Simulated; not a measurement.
## SiPb (model cell, started as rocksalt type): phonons and vibrational spectra

How does SiPb (model cell, started as rocksalt type) vibrate, and is this structure a minimum?

Method: DFT LDA, scalar-relativistic, plane waves, PAW.

Report form: the programs' logs are mostly left out.

The structure was built from a prototype and need not be the compound's stable phase.

### 1. Set-up

The structure is cubic, space group Fm-3m (No. 225). Conventional cell: a = 5.450 Å, b = 5.450 Å, c = 5.450 Å, α = 90.00°, β = 90.00°, γ = 90.00°. Nearest to Pb lie 6 Si at 2.73 Å. Nearest to Si lie 6 Pb at 2.73 Å. Farther neighbours are not listed.

### 2. Coarse relaxation

A rough relaxation comes first, because large forces or stress need no tight tolerances yet.

input.yaml reads:

```yaml
crystal:
  lattice:
    - [0.0, 2.725, 2.725]
    - [2.725, 0.0, 2.725]
    - [2.725, 2.725, 0.0]
  atoms:
    - { symbol: Pb, position: [0.0, 0.0, 0.0] }
    - { symbol: Si, position: [0.5, 0.5, 0.5] }
kpoints:
  mp_grid: { grid: [6, 6, 6] }
hamiltonian:
  xc: lda
scf:
  occupations: { method: gaussian, width: 0.1 }
output:
  forces: true
  stress: true
  eigenvalues: true
relax:
  adjacent_minimum: "off"
  f_tol: 0.05
  max_steps: 80
  cell: { stress_tol: 0.5 }
```

On the command line:

```bash
$ dft run input.yaml --threads 4 --pin off --max-ram 7168MiB --backend cpu --events-out ev --progress --plain --runs-dir out
```

The job ended after 1.6 s (4 threads of Arm Neoverse N1, shared host; peak memory 0.3 GiB; 4.5 s of CPU time).

Relaxation path:

```
step  energy less that of the first step (eV)  largest force component (eV/Å)  pressure (GPa)  volume (Å³)
   1                                   0.0000                          0.0000           13.17        40.47
   2                                  -0.2336                          0.0000            0.41        46.68
  3*                                  -0.2354                          0.0000            0.44        46.68
```

Relaxation steps marked * repeat the geometry before them on a plane-wave basis chosen anew for their cell, so energy and pressure can jump there.

Forces are held to the 48 operations that the run works with; a distortion that breaks them can't arise in this run.

```
conventional cell, symmetrised  before  after   change
                         a (Å)   5.450  5.716   +4.9 %
                         b (Å)   5.450  5.716   +4.9 %
                         c (Å)   5.450  5.716   +4.9 %
              volume (Å³/atom)   20.23  23.34  +15.3 %
```

Final coordinates:

```cif
data_structure
_symmetry_space_group_name_H-M 'P 1'
_symmetry_Int_Tables_number 1
_cell_length_a 4.0416
_cell_length_b 4.0416
_cell_length_c 4.0416
_cell_angle_alpha 60.000
_cell_angle_beta 60.000
_cell_angle_gamma 60.000
_cell_volume 46.68
loop_
_atom_site_label
_atom_site_type_symbol
_atom_site_fract_x
_atom_site_fract_y
_atom_site_fract_z
_atom_site_occupancy
Pb1 Pb 0.00000 0.00000 0.00000 1
Si2 Si 0.50000 0.50000 0.50000 1
```

Numbers from this step:

```
pressure          : 0.4415 GPa
volume per atom   : 23.34 Å³
gap on the k-mesh : 0 eV
```

In this step the volume went from 20.23 to 23.34 Å³/atom.

### 3. Relaxation

The cell and atoms are relaxed, since residual forces and stress would shift the frequencies.

input.yaml reads:

```yaml
crystal:
  lattice:
    - [0.0, 2.85784375, 2.85784375]
    - [2.85784375, 0.0, 2.85784375]
    - [2.85784375, 2.85784375, 0.0]
  atoms:
    - { symbol: Pb, position: [0.0, 0.0, 0.0] }
    - { symbol: Si, position: [0.5, 0.5, 0.5] }
kpoints:
  mp_grid: { grid: [12, 12, 12] }
hamiltonian:
  xc: lda
scf:
  occupations: { method: gaussian, width: 0.1 }
output:
  forces: true
  stress: true
  eigenvalues: true
  write_density: true
  write_potential: true
  elf: true
  volumetric_format: npy
relax:
  adjacent_minimum: "off"
  f_tol: 0.005
  max_steps: 80
  cell: { stress_tol: 0.05 }
```

Wall time 6.7 s (4 threads); peak memory 0.37 GiB.

Little changed from the start: no atom moved by 0.005 Å and no cell edge by 0.1 %.

Numbers from this step:

| Quantity | Value |
| --- | --- |
| pressure | 9.36e-5 GPa |
| volume per atom | 23.38 Å³ |

ELF in the ac plane of the conventional cell at fractional y = 0.000, with atoms of Pb and Si within 0.2 Å of it. It is the smooth field of the valence electrons, not physical close to the nuclei.

Values, 16 rows by 16 columns, each cell a mean:
```
0.03 0.16 0.36 0.38 0.53 0.74 0.67 0.49 0.49 0.56 0.76 0.65 0.42 0.37 0.27 0.07
0.24 0.34 0.37 0.34 0.43 0.64 0.72 0.67 0.65 0.71 0.72 0.53 0.35 0.35 0.36 0.27
0.38 0.36 0.32 0.26 0.28 0.45 0.64 0.74 0.76 0.71 0.55 0.34 0.24 0.29 0.35 0.37
0.43 0.39 0.30 0.19 0.17 0.28 0.43 0.53 0.55 0.48 0.35 0.20 0.16 0.24 0.35 0.42
0.67 0.60 0.44 0.26 0.19 0.26 0.34 0.38 0.38 0.36 0.30 0.21 0.20 0.34 0.53 0.65
0.76 0.74 0.64 0.44 0.30 0.32 0.37 0.36 0.35 0.37 0.34 0.30 0.35 0.55 0.72 0.76
0.53 0.63 0.74 0.60 0.39 0.36 0.34 0.16 0.12 0.25 0.37 0.36 0.48 0.71 0.71 0.56
0.54 0.53 0.76 0.67 0.43 0.38 0.24 0.03 0.01 0.12 0.35 0.38 0.55 0.76 0.65 0.49
0.49 0.56 0.76 0.65 0.42 0.37 0.27 0.07 0.03 0.16 0.36 0.38 0.53 0.74 0.67 0.49
0.65 0.71 0.72 0.53 0.35 0.35 0.36 0.27 0.24 0.34 0.37 0.34 0.43 0.64 0.72 0.67
0.76 0.71 0.55 0.34 0.24 0.29 0.35 0.37 0.38 0.36 0.32 0.26 0.28 0.45 0.64 0.74
0.55 0.48 0.35 0.20 0.16 0.24 0.35 0.42 0.43 0.39 0.30 0.19 0.17 0.28 0.43 0.53
0.38 0.36 0.30 0.21 0.20 0.34 0.53 0.65 0.67 0.60 0.44 0.26 0.19 0.26 0.34 0.38
0.35 0.37 0.34 0.30 0.35 0.55 0.72 0.76 0.76 0.74 0.64 0.44 0.30 0.32 0.37 0.36
0.12 0.25 0.37 0.36 0.48 0.71 0.71 0.56 0.53 0.63 0.74 0.60 0.39 0.36 0.34 0.16
0.01 0.12 0.35 0.38 0.55 0.76 0.65 0.49 0.54 0.53 0.76 0.67 0.43 0.38 0.24 0.03
```
Columns run along a (5.7 Å), rows up along c (5.7 Å), edges of the conventional cell, whose origin can differ from the input's. Atoms in or near the plane, at fractional coordinates: Pb at (0.00, 0.00), Pb at (0.50, 0.50), Si at (0.50, 0.00), Si at (0.00, 0.50).

Electrostatic potential energy in the ac plane of the conventional cell at fractional y = 0.000, with atoms of Pb and Si within 0.2 Å of it. With pseudopotentials it is smooth inside the atoms' cores, unlike the true potential.

Values in eV, 16 rows by 16 columns, each cell a mean:
```
-19 -29 -22   3   8   2 -23 -47 -49 -37  -7   7   7  -9 -31 -23
-31 -27  -8   7  10   7  -5 -23 -28 -14   3   9   9   2 -20 -31
-11  -3   6  10  11  10   7   2   1   5   9  11  11   9   2  -9
  7   8  10  12  12  11  10   8   8   9  11  12  12  11   9   7
  6   8  10  12  12  10   7   3   2   5   9  11  12  11   9   7
-10  -2   6  10  10   6  -8 -22 -25 -16   1   9  11   9   3  -7
-42 -26  -2   8   8  -3 -27 -29 -27 -31 -16   5   9   5 -14 -37
-50 -42 -10   6   7 -11 -31 -19 -14 -27 -25   2   8   1 -28 -49
-49 -37  -7   7   7  -9 -31 -23 -19 -29 -22   3   8   2 -23 -47
-28 -14   3   9   9   2 -20 -31 -31 -27  -8   7  10   7  -5 -23
  1   5   9  11  11   9   2  -9 -11  -3   6  10  11  10   7   2
  8   9  11  12  12  11   9   7   7   8  10  12  12  11  10   8
  2   5   9  11  12  11   9   7   6   8  10  12  12  10   7   3
-25 -16   1   9  11   9   3  -7 -10  -2   6  10  10   6  -8 -22
-27 -31 -16   5   9   5 -14 -37 -42 -26  -2   8   8  -3 -27 -29
-14 -27 -25   2   8   1 -28 -49 -50 -42 -10   6   7 -11 -31 -19
```
Columns run along a (5.7 Å; values clipped at the 3rd and 97th percentile), rows up along c (5.7 Å), edges of the conventional cell, whose origin can differ from the input's. Atoms in or near the plane, at fractional coordinates: Pb at (0.00, 0.00), Pb at (0.50, 0.50), Si at (0.50, 0.00), Si at (0.00, 0.50).

Valence density in the ac plane of the conventional cell at fractional y = 0.000, with atoms of Pb and Si within 0.2 Å of it. It is the smooth field of the valence electrons, not physical close to the nuclei.

Values in units of 1e0 e/Å³, 16 rows by 16 columns, each cell a mean:
```
7.4 4.2 1.3 0.4 0.3 0.3 0.4 0.2 0.1 0.3 0.4 0.3 0.3 0.7 2.6 6.2
3.0 1.8 0.7 0.3 0.2 0.2 0.3 0.4 0.4 0.4 0.3 0.2 0.2 0.4 1.2 2.6
0.8 0.6 0.3 0.2 0.1 0.2 0.2 0.3 0.4 0.3 0.2 0.1 0.1 0.2 0.4 0.7
0.3 0.3 0.2 0.1 0.1 0.1 0.2 0.3 0.3 0.2 0.2 0.1 0.1 0.1 0.2 0.3
0.3 0.2 0.2 0.1 0.1 0.2 0.3 0.4 0.5 0.3 0.2 0.1 0.1 0.1 0.2 0.3
0.4 0.3 0.2 0.2 0.2 0.3 0.7 1.3 1.5 1.0 0.4 0.2 0.2 0.2 0.3 0.4
0.3 0.4 0.3 0.2 0.3 0.6 1.8 4.2 5.0 2.9 1.0 0.3 0.2 0.3 0.4 0.3
0.1 0.3 0.4 0.3 0.3 0.8 3.0 7.4 9.0 5.0 1.5 0.5 0.3 0.4 0.4 0.1
0.1 0.3 0.4 0.3 0.3 0.7 2.6 6.2 7.4 4.2 1.3 0.4 0.3 0.3 0.4 0.2
0.4 0.4 0.3 0.2 0.2 0.4 1.2 2.6 3.0 1.8 0.7 0.3 0.2 0.2 0.3 0.4
0.4 0.3 0.2 0.1 0.1 0.2 0.4 0.7 0.8 0.6 0.3 0.2 0.1 0.2 0.2 0.3
0.3 0.2 0.2 0.1 0.1 0.1 0.2 0.3 0.3 0.3 0.2 0.1 0.1 0.1 0.2 0.3
0.5 0.3 0.2 0.1 0.1 0.1 0.2 0.3 0.3 0.2 0.2 0.1 0.1 0.2 0.3 0.4
1.5 1.0 0.4 0.2 0.2 0.2 0.3 0.4 0.4 0.3 0.2 0.2 0.2 0.3 0.7 1.3
5.0 2.9 1.0 0.3 0.2 0.3 0.4 0.3 0.3 0.4 0.3 0.2 0.3 0.6 1.8 4.2
9.0 5.0 1.5 0.5 0.3 0.4 0.4 0.1 0.1 0.3 0.4 0.3 0.3 0.8 3.0 7.4
```
Columns run along a (5.7 Å), rows up along c (5.7 Å), edges of the conventional cell, whose origin can differ from the input's. Atoms in or near the plane, at fractional coordinates: Pb at (0.00, 0.00), Pb at (0.50, 0.50), Si at (0.50, 0.00), Si at (0.00, 0.50).

In this step the volume went from 23.34 to 23.38 Å³/atom.

### 4. Relaxing to small forces for the phonons

Phonons need a cell at rest on their own settings, so the relaxation is repeated with tight tolerances on forces and stress on the k mesh and occupations of the first response run.

input.yaml reads:

```yaml
crystal:
  lattice:
    - [0.0, 2.8593449547, 2.8593449547]
    - [2.8593449547, 0.0, 2.8593449547]
    - [2.8593449547, 2.8593449547, 0.0]
  atoms:
    - { symbol: Pb, position: [0.0, 0.0, 0.0] }
    - { symbol: Si, position: [0.5, 0.5, 0.5] }
kpoints:
  mp_grid: { grid: [12, 12, 12] }
hamiltonian:
  xc: lda
scf:
  occupations: { method: methfessel_paxton, width: 0.15 }
output:
  forces: true
  stress: true
  eigenvalues: true
relax:
  adjacent_minimum: "off"
  f_tol: 0.001
  max_steps: 60
  cell: { stress_tol: 0.01 }
```

Elapsed: 6.4 s, on 4 threads; peak memory 0.37 GiB; 15 s of CPU time.

Little changed from the start: no atom moved by 0.005 Å and no cell edge by 0.1 %.

Numbers from this step:

| Item | Value |
| --- | --- |
| pressure | 0.008091 GPa |
| volume per atom | 23.37 Å³ |

The forces vanish by symmetry and the pressure is 0.008 GPa, within the tolerances set. The cell now holds 23.37 Å³/atom.

### 5. Modes at Γ

The zone centre comes first: it holds the modes that light can see, as far as symmetry allows. No field response is asked, since the mesh shows no gap.

input.yaml, the sections that differ from step 4:

```yaml
crystal:
  lattice:
    - [0.0, 2.8590582707, 2.8590582707]
    - [2.8590582707, 0.0, 2.8590582707]
    - [2.8590582707, 2.8590582707, 0.0]
  atoms:
    - { symbol: Pb, position: [0.0, 0.0, 0.0] }
    - { symbol: Si, position: [0.5, 0.5, 0.5] }
output:
  eigenvalues: true
phonons:
  method: dfpt
# kpoints, hamiltonian, scf: as in step 4
# relax: removed
```

The job ended after 16 s (4 threads; peak memory 0.59 GiB).

Numbers from this step:

```
sum-rule residual before enforcement                    : 6.57e-6 eV/Å²
point group                                             : m-3m
highest optical mode at the zone centre (no LO-TO term) : 194.8 cm⁻¹
lowest optical zone-centre mode                         : 194.8 cm⁻¹
```

Patterns of degenerate modes are one choice out of their space. The modes at Γ (shares of kinetic energy by element, %):

```
mode  frequency (cm⁻¹)  symmetry  Pb %  Si %
   1               0.0  acoustic    88    12
   2               0.0  acoustic    88    12
   3               0.0  acoustic    88    12
   4             194.8       T1u    12    88
   5             194.8       T1u    12    88
   6             194.8       T1u    12    88
```

Displacements in mode 5 (194.8 cm⁻¹), the largest set to 1:
```
Pb1  0.00 -0.14  0.04
Si2  0.00  1.00 -0.33
```

Before it was imposed, the acoustic sum rule was missed by 6.6e-6 eV/Å². Small misses are needed for a sound result but don't prove that mesh and cutoff are converged. The lowest optical mode is real, 195 cm⁻¹.

### 6. Phonons on a q mesh

Stability and thermal properties need the whole zone. Linear response on a 4×4×4 q mesh gives force constants as far as a supercell of that size would.

Edit input.yaml of step 5 so:

```diff
@@ -18 +18,8 @@
   method: dfpt
+  qmesh: [4, 4, 4]
+  temperatures: { t_max: 1000, t_step: 50 }
+  qpath:
+    path:
+      - [[0.0, 0.0, 0.0], [0.5, 0.0, 0.5], [0.625, 0.25, 0.625]]
+      - [[0.375, 0.375, 0.75], [0.0, 0.0, 0.0], [0.5, 0.5, 0.5], [0.5, 0.25, 0.75], [0.5, 0.0, 0.5]]
+    npoints: 10
```

Wall time 8.6 min (4 threads); peak memory 2.4 GiB.

This step gave:

```
sum-rule residual before enforcement                    : 5.17e-6 eV/Å²
lowest frequency on the path                            : -2.737 cm⁻¹
highest frequency on the path or at a solved wavevector : 218.8 cm⁻¹
lowest mode on the q mesh (acoustic modes at Γ apart)   : 10.2 cm⁻¹
```

Frequencies (cm⁻¹) solved at each irreducible wavevector; negative means imaginary. Frequencies by wavevector, by row:

```
q in reciprocal lattice units  star  mode 1  mode 2  mode 3  mode 4  mode 5  mode 6
                        0 0 0     1       0       0       0   194.8   194.8   194.8
                     0 0 0.25     8    49.6    49.6    64.2   153.2   154.1   154.1
                     0 0 -0.5     4      72      72    89.5   163.2   163.2   212.2
                  0 0.25 0.25     6    17.3    17.3    76.7   181.9   196.1   196.1
                  0 0.25 -0.5    24    51.5    61.3    65.5   177.1   193.2   208.4
                 0 0.25 -0.25    12    33.8    67.3    81.5   153.5   192.4   197.2
                  0 -0.5 -0.5     3    10.2    10.2    41.4   205.2   205.2   216.9
              0.25 -0.5 -0.25     6    36.8    36.8    77.2   185.7   207.3   207.3
```

Interpolated from a 4×4×4 q mesh. Phonon branches along the path, in cm⁻¹:

```
    point  branch 1  branch 2  branch 3  branch 4  branch 5  branch 6
        Γ         0         0         0       195       195       195
  halfway        17        17        77       182       196       196
        X        10        10        41       205       205       217
  halfway        31        36        40       196       201       218
        U        38        52        66       176       196       219
jump to K        38        52        66       176       196       219
  halfway        25        66        73       149       169       179
        Γ         0         0         0       195       195       195
  halfway        50        50        64       153       154       154
        L        72        72        90       163       163       212
  halfway        60        60        79       168       196       206
        W        37        37        77       186       207       207
  halfway        20        40        58       193       198       218
        X        10        10        41       205       205       217
```

The phonon density of states has structure finer than the step of the table below, so its rows give means over 5 cm⁻¹, whole bins alone (the curve runs from -3 to 219 cm⁻¹). Peaks (cm⁻¹: height): 67.0: 0.0933, 75.0: 0.0797, 199.0: 0.0937.

Tetrahedra on a 20×20×20 mesh, mean over bins of 2 cm-1. Interpolated from a 4×4×4 q mesh. Table of phonon density of states by wavenumber; means over each step:

wavenumber (cm⁻¹), phonon density of states (1/cm⁻¹/cell) and a bar:
```
        0     0.0004 
        5     0.0017 #
       10     0.0057 ##
       15     0.0128 #####
       20     0.0201 ########
       25     0.0227 #########
       30     0.0263 ##########
       35     0.0339 #############
       40     0.0442 #################
       45     0.0412 ################
       50     0.0402 ################
       55     0.0433 #################
       60     0.0513 ####################
       65     0.0725 ############################
       70     0.0616 ########################
       75     0.0667 ##########################
       80     0.0423 ################
       85     0.0119 #####
       90     0.0011 
       95     0.0000 
      100     0.0000 
      105     0.0000 
      110     0.0000 
      115     0.0000 
      120     0.0000 
      125     0.0000 
      130     0.0000 
      135     0.0000 
      140     0.0000 
      145     0.0004 
      150     0.0108 ####
      155     0.0223 #########
      160     0.0366 ##############
      165     0.0447 #################
      170     0.0417 ################
      175     0.0448 #################
      180     0.0467 ##################
      185     0.0458 ##################
      190     0.0421 ################
      195     0.0606 ########################
      200     0.0772 ##############################
      205     0.0551 #####################
      210     0.0362 ##############
      215     0.0286 ###########
```

(Continued in part 2 of 2.)

[Logs are printed without paths, hosts, clocks, repeated set-up lines and the standing remarks that a program may print on its own settings, such as how far it seeks lower states.]

[Hosts, paths, dates, database ids (printed as entryN), source tags and the programs' standing remarks are cut or masked in the printed files.]
